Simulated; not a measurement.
# Optical response of PtS2

Aim: the dielectric function of PtS2, and the optical constants that follow from it.

Calculated with an electronic-structure code; DFT, LDA, plane-wave PAW, default files, scalar-relativistic, independent-particle optical response without local fields.

## (1) Starting point

Symmetry: P-3m1, No. 164, trigonal system. The conventional cell has a = 3.543 Å, b = 3.543 Å, c = 5.039 Å, α = 90.00°, β = 90.00°, γ = 120.00°. Nearest to Pt lie 6 S at 2.34 Å. Nearest to S lie 3 Pt at 2.34 Å. Farther neighbours and most contacts between anions are not listed.

Coordinates:

```cif
data_structure
_symmetry_space_group_name_H-M 'P 1'
_symmetry_Int_Tables_number 1
_cell_length_a 3.5432
_cell_length_b 3.5432
_cell_length_c 5.0388
_cell_angle_alpha 90.000
_cell_angle_beta 90.000
_cell_angle_gamma 120.000
_cell_volume 54.78
loop_
_atom_site_label
_atom_site_type_symbol
_atom_site_fract_x
_atom_site_fract_y
_atom_site_fract_z
_atom_site_occupancy
Pt1 Pt 0.00000 0.00000 0.00000 1
S2 S 0.66667 0.33333 0.77300 1
S3 S 0.33333 0.66667 0.22700 1
```

## (2) Ground state and bands

First the ground state: is it a metal or has it a gap?

This step: DFT, LDA, plane-wave PAW, default files, scalar-relativistic, ground state.

input.yaml

```yaml
crystal:
  lattice:
    - [3.5432, 0.0, 0.0]
    - [-1.7716, 3.0685012107, 0.0]
    - [0.0, 0.0, 5.0388]
  atoms:
    - { symbol: Pt, position: [0.0, 0.0, 0.0] }
    - { symbol: S, position: [0.6666666667, 0.3333333333, 0.773] }
    - { symbol: S, position: [0.3333333333, 0.6666666667, 0.227] }
kpoints:
  mp_grid: { grid: [8, 8, 5] }
  band_path:
    path:
      - [[0.0, 0.0, 0.0], [0.5, 0.0, 0.0], [0.33333333, 0.33333333, 0.0], [0.0, 0.0, 0.0], [0.0, 0.0, 0.5], [0.5, 0.0, 0.5], [0.33333333, 0.33333333, 0.5], [0.0, 0.0, 0.5]]
      - [[0.5, 0.0, 0.5], [0.5, 0.0, 0.0]]
      - [[0.33333333, 0.33333333, 0.0], [0.33333333, 0.33333333, 0.5]]
    npoints: 5
scf:
  occupations: { method: fermi_dirac, width: 0.05 }
  n_extra_bands: 7
hamiltonian:
  xc: lda
  pseudopotentials: { kind: paw }
output:
  forces: true
  stress: true
  populations: true
  write_bands: true
```

Started as:

```sh
$ dft run input.yaml --threads 4 --pin off --max-ram 8192MiB --backend cpu --events-out ev --progress --plain --runs-dir out
```

Numbers of over 12 decimals in the logs are rounded to 6 here.

The log of the run:

```text
scf.n_extra_bands = 7 over 15 filled bands (N_el = 30.0): the run solves 22 bands
Engine: dft, x86_64-unknown-linux-gnu
Pseudopotentials: kind: paw
Pseudopotential: Pt, paw, valence charge 18, recommended cutoff 420 eV (normal), Pt.paw
Pseudopotential: S, paw, valence charge 6, recommended cutoff 420 eV (normal), S.paw
Functional definition: SPW92
  exchange = slater_x
  correlation = pw_c
Crystal: 3 atoms, lattice volume = 54.783 Å³
Basis set: ecut = 420 eV, 1043 PW (Γ)
Bands: 22, of which v1, the nominal top of the filled ones, is band 15 counted from 1 (14 counted from 0)
Symmetry: 12 space group operations
Space group: P-3m1 (ITA 164), of the structure as read, at distance tolerance 3.8e-5 Å
k-points: 40 of 320
Non-local potential: Pt, projectors of the file, l = 0: 3, l = 1: 2, l = 2: 2, l = 3: 1
Non-local potential: S, projectors of the file, l = 0: 2, l = 1: 2, l = 2: 2
PAW form: soft (Blöchl's): semilocal exchange-correlation on the pseudo side does not see the compensation charge
PAW frozen core: Pt, regenerated for the run's functional, and the local potential with it (the file was generated under x = pbe(κ = 0.804, μ = 0.219515), c = pbe(β = 0.066725))
PAW frozen core: S, regenerated for the run's functional, and the local potential with it (the file was generated under x = pbe(κ = 0.804, μ = 0.219515), c = pbe(β = 0.066725))
PAW one-centre angular grid: Pt, 590 points (default); XC on 64 Gauss nodes
PAW one-centre angular grid: S, 110 points (default); XC on 64 Gauss nodes
Initial density: superposition of atomic densities (neutral atoms: chi_scale 0, normalization atom), corrected by the library's trained network
Initial wavefunctions: pseudopotential atomic-orbital guess
Functional: x = slater, c = lda
SCF iter   1: F=—  HF=-13985.307333 eV  |F-HF|=—  |Δ(HF+E_count)|=         —  Δρ=6.29e-3  dr2=2.30e-2  ethr=1.77e-3  ⟨swp⟩=5.8  Hψ=4554  notcnv=0  defer=24
preconditioner: auto → Resta (q_TF=auto, 2.468 Å⁻¹)  ε∞=4.8  [insulator: Δε(μ)=0.823 eV  Ē_g=11.998 eV  σ=0.050 eV  W_gap=1.00  n_scr=20 (ndim 8)  ℏωp=23.5 eV  f_vac=0.021  D(μ)=0.00/eV (n_scr^D=0)  ε∞_Penn≈4.8]
SCF iter   2: F=—  HF=-13985.303419 eV  |F-HF|=—  |Δ(HF+E_count)|=   3.91e-3  Δρ=3.28e-3  dr2=3.60e-3  ethr=7.66e-5  ⟨swp⟩=1.2  Hψ=1215  notcnv=0  defer=40
SCF iter   3: F=—  HF=-13985.302677 eV  |F-HF|=—  |Δ(HF+E_count)|=   7.42e-4  Δρ=1.26e-3  dr2=8.47e-4  ethr=1.20e-5  ⟨swp⟩=2.3  Hψ=1244  notcnv=0  defer=40
SCF iter   4: F=—  HF=-13985.302559 eV  |F-HF|=—  |Δ(HF+E_count)|=   1.18e-4  Δρ=2.85e-4  dr2=4.65e-5  ethr=2.82e-6  ⟨swp⟩=2.4  Hψ=1045  notcnv=0  defer=40
SCF iter   5: F=—  HF=-13985.302561 eV  |F-HF|=—  |Δ(HF+E_count)|=   1.52e-6  Δρ=5.95e-5  dr2=2.43e-6  ethr=1.55e-7  ⟨swp⟩=2.1  Hψ=1147  notcnv=0  defer=40
SCF iter   6: F=—  HF=-13985.302561 eV  |F-HF|=—  |Δ(HF+E_count)|=   9.14e-8  Δρ=1.54e-5  dr2=1.55e-7  ethr=8.11e-9  ⟨swp⟩=2.0  Hψ=1190  notcnv=0  defer=40
SCF iter   7: F=-13985.302561 eV  HF=-13985.302561 eV  |F-HF|=7.97e-10  |Δ(HF+E_count)|=   7.64e-8  Δρ=3.40e-6  dr2=9.75e-9  ethr=3.33e-10  ⟨swp⟩=8.8  Hψ=3793  notcnv=0
SCF 1 converged in 7 iterations: F = -13985.302561 eV  dr2 = 9.75e-9
  greatest PAW one-centre occupation: 1.000 electrons in one spin orbital (limit 2), on the Pt atom at site 0 (counted from 0), in its partial waves of l = 0
NSCF: frozen V_eff on 48 k-points
SCF converged after 7 iterations
Free energy (F): -13985.302561 eV
Harris-Foulkes:  -13985.302561 eV  (|F-HF|=7.97e-10)
Internal energy: -13985.302545 eV  (E = F + TS)
E sigma→0 (E₀):  -13985.302553 eV
Entropy (-TS):   -0.000016 eV (-0.005 meV/atom)
Fermi energy:    11.129099 eV
--- Per-component energies (eV) ---
  E_band       = -328.550641
  E_kinetic    = 855.553719
  E_local      = -3150.342603  (includes V_loc(G=0)·N_el)
  E_nonlocal   = 264.309744
  E_hartree    = 1243.912527
  E_xc         = -454.472124
  E_vxc        = -480.269317  (∫ρ·V_xc dr)
  E_paw        = -10314.829858  (= ΣΔE_a)
  E_vpaw       = -305.628493  (= ΣTr[D̂ρ^β])
  E_aug_tail   = 0.000161  (compensation charges beyond the density's cutoff)
  E_ewald      = -2430.204375
  E_core_change = 0.770265  (= ΣΔE_core)
  E_smearing   = -0.000016  (= −TS)
  E_closure    = 0.000000  (closes the sum)
  Σ components = -13985.302561   (vs F -13985.302561, Δ=0.00e0)
--- Forces (eV/Å), atoms counted from 1 ---
  atom   1  Pt    -0.00000000     0.00000000     0.00000000
  atom   2  S      0.00000000    -0.00000000    -0.80630671
  atom   3  S     -0.00000000     0.00000000     0.80630671
  max |Σ_I F_I| component: 2.22e-16 eV/Å
--- Stress (GPa, compression-positive) ---
        3.716027       0.000000       0.000000
        0.000000       3.716027       0.000000
        0.000000       0.000000       3.338098
  P = ⅓ Tr σ = 3.5901 GPa (35.901 kbar)
--- Band table (eV; the first three rows and the last of 40) ---
  k-point 0: bands = [... 11 lower, 8.9104, 9.5845, 9.5845, 10.5909, 13.1458, 13.1458, 15.3351, 16.1995, ... 3 higher]
  k-point 1: bands = [... 11 lower, 8.7542, 9.5172, 9.5172, 10.2526, 13.3057, 13.3057, 15.4471, 16.8364, ... 3 higher]
  k-point 2: bands = [... 11 lower, 8.2769, 9.4136, 9.4136, 9.8657, 13.5791, 13.5791, 15.9092, 17.7105, ... 3 higher]
  k-point 39: bands = [... 11 lower, 7.1754, 7.3339, 8.7586, 8.9932, 12.5496, 12.9870, 17.2388, 17.9583, ... 3 higher]
--- Löwdin populations: 3 sites ---
  site symbol       q [e]
     0     Pt     17.3514
     1      S      6.1963
     2      S      6.1963
  spilling = 0.008531 (of n_electrons = 30.000000)
```

It took 2.4 s on 4 threads of AMD EPYC (Zen 3), shared host; peak memory 0.38 GiB.

The column dr2 measures how far the density is from self-consistency, as an energy; F and HF (Harris–Foulkes) agree once it is small.

This step gave:

* free energy: -13985.3026 eV
* Fermi energy: 11.13 eV
* gap by band count: 0.8554 eV
* electrons: 30
* symmetry operations: 12
* pressure: 3.590 GPa
* volume: 54.78 Å³
* gap on the path: 0.9436 eV
* least direct gap on the path: 1.466 eV

There is a gap, 0.94 eV on the path, so no carriers' term is needed. The cell is left with a pressure of 3.6 GPa and forces up to 0.81 eV/Å, as it stands unrelaxed at this level.

The electronic bands at the labelled points (eV, zero at the Fermi level; v1 is the highest filled band, c1 the lowest empty one):

| point | v4 | v3 | v2 | v1 | c1 | c2 | c3 | c4 |
| --- | --- | --- | --- | --- | --- | --- | --- | --- |
| Γ | -2.22 | -1.54 | -1.54 | -0.54 | 2.02 | 2.02 | 4.21 | 5.07 |
| 0.40 of the way | -3.27 | -1.74 | -1.70 | -0.70 | 1.00 | 1.83 | 5.18 | 6.58 |
| M | -3.76 | -3.67 | -3.44 | -2.77 | 1.29 | 2.41 | 4.96 | 5.91 |
| 0.40 of the way | -3.75 | -3.62 | -3.00 | -1.96 | 1.06 | 1.59 | 5.09 | 6.96 |
| K | -4.12 | -3.12 | -1.90 | -1.90 | 0.54 | 0.54 | 5.11 | 7.43 |
| 0.40 of the way | -3.66 | -2.79 | -2.45 | -0.78 | 0.69 | 1.55 | 5.45 | 7.07 |
| Γ | -2.22 | -1.54 | -1.54 | -0.54 | 2.02 | 2.02 | 4.21 | 5.07 |
| 0.40 of the way | -2.38 | -1.61 | -1.61 | -0.88 | 2.18 | 2.18 | 4.32 | 5.71 |
| A | -2.98 | -1.73 | -1.73 | -1.31 | 2.50 | 2.50 | 4.89 | 6.72 |
| 0.40 of the way | -3.19 | -1.96 | -1.62 | -0.81 | 0.79 | 1.71 | 5.26 | 6.72 |
| L | -3.71 | -3.52 | -3.16 | -1.76 | 1.64 | 1.88 | 4.82 | 4.89 |
| 0.40 of the way | -3.77 | -3.76 | -2.48 | -1.99 | 1.47 | 1.99 | 5.24 | 5.59 |
| H | -4.03 | -3.98 | -2.30 | -2.30 | 1.77 | 1.77 | 6.73 | 7.23 |
| 0.60 of the way | -3.33 | -1.83 | -1.57 | -0.96 | 0.54 | 1.49 | 5.94 | 6.45 |
| A | -2.98 | -1.73 | -1.73 | -1.31 | 2.50 | 2.50 | 4.89 | 6.72 |
| jump to L | -3.71 | -3.52 | -3.16 | -1.76 | 1.64 | 1.88 | 4.82 | 4.89 |
| 0.40 of the way | -3.71 | -3.62 | -3.22 | -2.13 | 1.80 | 1.89 | 4.36 | 5.42 |
| M | -3.76 | -3.67 | -3.44 | -2.77 | 1.29 | 2.41 | 4.96 | 5.91 |
| jump to K | -4.12 | -3.12 | -1.90 | -1.90 | 0.54 | 0.54 | 5.11 | 7.43 |
| 0.60 of the way | -4.09 | -3.65 | -2.18 | -2.18 | 1.33 | 1.33 | 6.08 | 7.35 |
| H | -4.03 | -3.98 | -2.30 | -2.30 | 1.77 | 1.77 | 6.73 | 7.23 |

## (3) Spectrum

With the density converged, the vertical transitions are summed over the zone.

This step: DFT, LDA, plane-wave PAW, default files, scalar-relativistic, independent-particle optical response without local fields.

input.yaml, the sections that differ from step 2:

```yaml
kpoints:
  mp_grid: { grid: [8, 8, 5] }
scf:
  occupations: { method: fixed }
output:
  optics:
    e_range: [0, 14]
    de: 0.05
    sigma: 0.1
    nscf_kmesh: { grid: [12, 12, 6] }
    bands: { spectra_wanted_up_to: 14 }
# crystal, hamiltonian: as in step 2
```

The log of the run:

```text
[...]
Crystal: 3 atoms, lattice volume = 54.783 Å³
Basis set: ecut = 420 eV, 1043 PW (Γ)
Bands: 19, of which v1, the nominal top of the filled ones, is band 15 counted from 1 (14 counted from 0)
Symmetry: 12 space group operations
[...]
k-points: 40 of 320
[...]
SCF iter   1: F=—  HF=-13985.307290 eV  |F-HF|=—  |Δ(HF+E_count)|=         —  Δρ=6.30e-3  dr2=2.33e-2  ethr=1.77e-3  ⟨swp⟩=4.9  Hψ=3381  notcnv=0  defer=80
[...]
SCF iter  10: F=-13985.302559 eV  HF=-13985.302559 eV  |F-HF|=3.64e-12  |Δ(HF+E_count)|=  3.64e-12  Δρ=2.35e-8  dr2=3.03e-13  ethr=1.00e-12  ⟨swp⟩=3.9  Hψ=2407  notcnv=0
SCF 1 converged in 10 iterations: F = -13985.302559 eV  dr2 = 3.03e-13
[...]
NSCF: frozen V_eff on 100 k-points
output.optics: what the bands over the 36 summed would add to eps1, eps2 and the energy-loss function is held between a lower and an upper bound (7 Lanczos steps). eps1, eps2 and their loss function (loss_summed_bands) are given on every row as the summed bands alone make them. Along an axis, on a row where the two bounds hold the loss function to about 1 % of the greater of itself and 0.5 % of |1/eps|, its cell (loss_completed) is given, with the completed eps1 and eps2 that it is formed of (a cell that is left empty reads nan in the table and null in the record). The two bounds hold it so along every axis on all 281 rows up to 14.000 eV. [rest of the remark cut]
SCF converged after 10 iterations
Free energy (F): -13985.302559 eV
[...]
Internal energy: -13985.302559 eV  (E = F + TS)
E sigma→0 (E₀):  -13985.302559 eV
Fermi energy:    10.688737 eV
[...]
--- Band table (eV; the first three rows and the last of 40) ---
  k-point 0: bands = [... 11 lower, 8.9104, 9.5844, 9.5844, 10.5909, 13.1458, 13.1458, 15.3351, 16.1994]
  k-point 1: bands = [... 11 lower, 8.7542, 9.5172, 9.5172, 10.2526, 13.3057, 13.3057, 15.4471, 16.8364]
  k-point 2: bands = [... 11 lower, 8.2769, 9.4135, 9.4135, 9.8657, 13.5791, 13.5791, 15.9092, 17.7105]
  k-point 39: bands = [... 11 lower, 7.1754, 7.3339, 8.7585, 8.9932, 12.5495, 12.9870, 17.2388, 17.9582]
```

Run time: 56 s. Hardware: 4 threads; peak memory 1 GiB.

This step gave:

| Item | Value |
| --- | --- |
| electronic dielectric constant ε∞, mean over x, y and z (by symmetry where fewer were run) | 18.67 |
| absorption onset, first axis (α over 10⁴ cm⁻¹, or the direct gap if that lies higher) | 1.021 eV |
| main peak of Im epsilon, first axis | 1.674 eV |
| photocurrent from vertical transitions in a film 500 nm thick on a perfect mirror (two passes), AM1.5G, no front reflection, all carriers collected | 46.69 mA/cm² |
| least direct gap on the mesh | 1.021 eV |
| bands summed | 36 |
| spectra valid up to | 21.93 eV |
| program's estimate of the k-sum error in Im epsilon | 0.28 % |
| electrons in the f-sum | 20.14 |

The Im ε has structure finer than the step of the table below, so its rows give means over 0.5 eV, whole bins alone (the curve runs from 0 to 14 eV). Peaks (eV: height): E ∥ x or y 1.65: 28.1, 2.20: 27.7, 7.75: 8.59; E ∥ z 1.55: 14.7, 3.35: 11.4, 6.10: 10.4, 8.45: 6.53, 11.60: 6.61.

Im ε against photon energy; means over each step:

| photon energy (eV) | E ∥ x or y | E ∥ z |
| --- | --- | --- |
| 0.5 | 0.0111 | 0.0437 |
| 1.0 | 2.14 | 5.33 |
| 1.5 | 18.5 | 11.8 |
| 2.0 | 23.7 | 7.33 |
| 2.5 | 24.3 | 5.75 |
| 3.0 | 19.5 | 8.75 |
| 3.5 | 16.7 | 9.83 |
| 4.0 | 10.9 | 6.29 |
| 4.5 | 6.86 | 2.61 |
| 5.0 | 4.66 | 1.61 |
| 5.5 | 4.78 | 3.38 |
| 6.0 | 5.30 | 9.72 |
| 6.5 | 6.44 | 9.42 |
| 7.0 | 7.94 | 5.74 |
| 7.5 | 7.62 | 5.26 |
| 8.0 | 7.82 | 4.20 |
| 8.5 | 6.78 | 5.96 |
| 9.0 | 3.75 | 3.69 |
| 9.5 | 2.55 | 2.78 |
| 10.0 | 2.61 | 4.30 |
| 10.5 | 3.22 | 4.99 |
| 11.0 | 3.35 | 4.70 |
| 11.5 | 3.89 | 6.16 |
| 12.0 | 4.27 | 4.82 |
| 12.5 | 4.44 | 3.87 |
| 13.0 | 3.42 | 3.76 |
| 13.5 | 3.04 | 3.32 |

Re ε against photon energy:

| photon energy (eV) | E ∥ x or y | E ∥ z |
| --- | --- | --- |
| 0.0 | 21.2 | 13.6 |
| 0.5 | 22.4 | 14.6 |
| 1.0 | 27.4 | 17.4 |
| 1.5 | 35.9 | 13.2 |
| 2.0 | 19.5 | 6.63 |
| 2.5 | 6.37 | 7.42 |
| 3.0 | 2.92 | 10.7 |
| 3.5 | -3.93 | 1.99 |
| 4.0 | -3.58 | 2.40 |
| 4.5 | -2.75 | 1.81 |
| 5.0 | -0.622 | 4.77 |
| 5.5 | 2.15 | 9.38 |
| 6.0 | 2.06 | 6.70 |
| 6.5 | 3.51 | 1.31 |
| 7.0 | 1.74 | 0.474 |
| 7.5 | 1.24 | 0.994 |
| 8.0 | -1.02 | 1.45 |
| 8.5 | -2.91 | 1.22 |
| 9.0 | -3.01 | -0.544 |
| 9.5 | -1.30 | 2.03 |
| 10.0 | 0.0862 | 2.45 |
| 10.5 | -0.0309 | 1.33 |
| 11.0 | 0.318 | 1.29 |
| 11.5 | 0.729 | 0.981 |
| 12.0 | -0.0855 | -1.19 |
| 12.5 | -1.12 | -0.617 |
| 13.0 | -1.56 | -0.856 |
| 13.5 | -1.41 | -0.753 |
| 14.0 | -1.72 | -0.942 |

(Continued in part 2 of 2.)

[Logs are printed without paths, hosts, clocks, repeated set-up lines and the standing remarks that a program may print on its own settings, such as how far it seeks lower states.]

[Hosts, paths, dates, database ids (printed as entryN), source tags and the programs' standing remarks are cut or masked in the printed files.]
